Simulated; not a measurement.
Computed results, one entry a study.

## (InAs)3(CdS)1 [001] superlattice, started as zinc blende: from the cell to its phonons

The structure is orthorhombic, space group Pmm2 (No. 25). Conventional cell: a = 4.242 Å, b = 4.263 Å, c = 11.761 Å, α = 90.00°, β = 90.00°, γ = 90.00°. Nearest to As lie 4 In at 2.58 to 2.63 Å. As has 4 In at 2.59 to 2.63 Å nearest. Nearest to As lie 2 Cd at 2.53 Å and 2 In at 2.58 Å. Nearest to Cd lie 2 As at 2.53 Å and 2 S at 2.60 Å. Nearest to In lie 2 S at 2.55 Å and 2 As at 2.58 Å. Nearest to In lie 4 As at 2.59 to 2.63 Å. Farther neighbours and most contacts between anions are not listed.

```xyz
8
Lattice="2.9997 2.9997 0.0000 -3.0146 3.0146 0.0000 0.0000 0.0000 11.7606" Properties=species:S:1:pos:R:3 pbc="T T T"
As   -1.5147    4.5145    1.4009
As   -1.5073    1.5073    4.4152
As   -1.5147    4.5145    7.4270
Cd   -0.0074    3.0072    8.7919
In    0.0000    0.0000   -0.0626
In   -0.0074    3.0072    2.9342
In    0.0000    0.0000    5.9537
S    -1.5073    1.5073   10.3018
```

```
method                                                  : DFT LDA, scalar-relativistic, plane waves, PAW
program                                                 : unnamed code
settings of one run                                     : cutoff 420 eV, 8×8×4 k-mesh, Methfessel-Paxton occupations, smearing width 0.15 eV
cost                                                    : 3 runs, 8 min in all on 8 threads of Arm Neoverse V2, shared host (the runs of this entry)
notes                                                   : The structure was built from a prototype and need not be the compound’s stable phase. With no gap, or one that is small against the smearing, the frequencies hang on the k mesh and the smearing, most of all near Kohn anomalies. A semilocal functional can close a gap that the real compound would have, so the metallic treatment may be an artefact of the level. The starting cell was built on a prototype and not taken from a measurement, so the phase need not exist. These are harmonic frequencies at zero temperature: anharmonic shifts, linewidths and thermal expansion are left out.
space group after relaxation (within 0.01 Å)            : Pmm2
volume per atom                                         : 26.6 Å³
electronic character                                    : no gap on this mesh
highest optical mode at the zone centre (no LO-TO term) : 266 cm⁻¹
lowest optical zone-centre mode                         : 42.0 cm⁻¹
imaginary modes at Γ (the only wavevector solved)       : none
```

The structure is stable against zone-centre distortions, since no mode there is imaginary; other wavevectors were not solved, so zone-boundary instabilities are untested. The optical modes at Γ span 42 to 266 cm⁻¹.

[Logs are printed without paths, hosts, clocks, repeated set-up lines and the standing remarks that a program may print on its own settings, such as how far it seeks lower states.]

[Hosts, paths, dates, database ids (printed as entryN), source tags and the programs' standing remarks are cut or masked in the printed files.]
